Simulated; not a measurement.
Entries from a set of simulations; values are calculated unless marked as measured.

### ScBr3 monolayer in a perpendicular field

The cell holds 8 atoms: 6 Br and 2 Sc. Cell: a = 6.665 Å, b = 6.665 Å, c = 21.067 Å, α = 90.0°, β = 90.0°, γ = 120.0°. Vacuum lies along c.

```xyz
8
Lattice="6.6652 0.0000 0.0000 -3.3326 5.7723 0.0000 0.0000 0.0000 21.0671" Properties=species:S:1:pos:R:3
Br    4.3218    0.0000    9.0000
Br   -2.1609    3.7428    9.0000
Br    1.1717    2.0295    9.0000
Sc    0.0000    3.8482   10.5336
Sc    3.3326    1.9241   10.5336
Br    2.3434    0.0000   12.0671
Br   -1.1717    2.0295   12.0671
Br    2.1609    3.7428   12.0671
```

```yaml
method: plane-wave DFT, PBE-D3(BJ), built-in PAW (and 1 further level or step)
program: unnamed code
settings_of_one_run: cutoff 420 eV, 6×6×1 k-mesh, smearing width 0.02585 eV, 1 layers, stack ScBr3 monolayer
cost: 4 runs, 91 s in all on 4 threads of AMD EPYC 7R43, shared host (the runs of this entry)
notes: The program’s warnings: xc potential rough in thin density. Semilocal functionals give gaps that are too small, and excitons are not included. Spin-orbit coupling is left out.
gap_without_field: 3.00 eV
ionisation_energy_upper_face: 7.19 eV
electron_affinity_upper_face: 4.18 eV
equivalent_conductor_thickness_atoms_held: 4.58 Å
```

The induced dipole equals that of a perfect conductor 4.58 Å thick, while the outer atoms lie 3.07 Å apart; an out-of-plane ε follows only once a thickness t is chosen, by 1 − 1/ε = 4.58 Å / t. The gap stays within 0.01 eV of 3.00 eV over the fields run, up to 0.1 V/Å in size.

[Logs are printed without paths, hosts, clocks, repeated set-up lines and the standing remarks that a program may print on its own settings, such as how far it seeks lower states.]

[Hosts, paths, dates, database ids (printed as entryN), source tags and the programs' standing remarks are cut or masked in the printed files.]

[Maps of the electrostatic potential energy from the program leave out the sawtooth potential of an applied field or a dipole correction, so their vacuum need not be flat; planar profiles and work functions include it.]
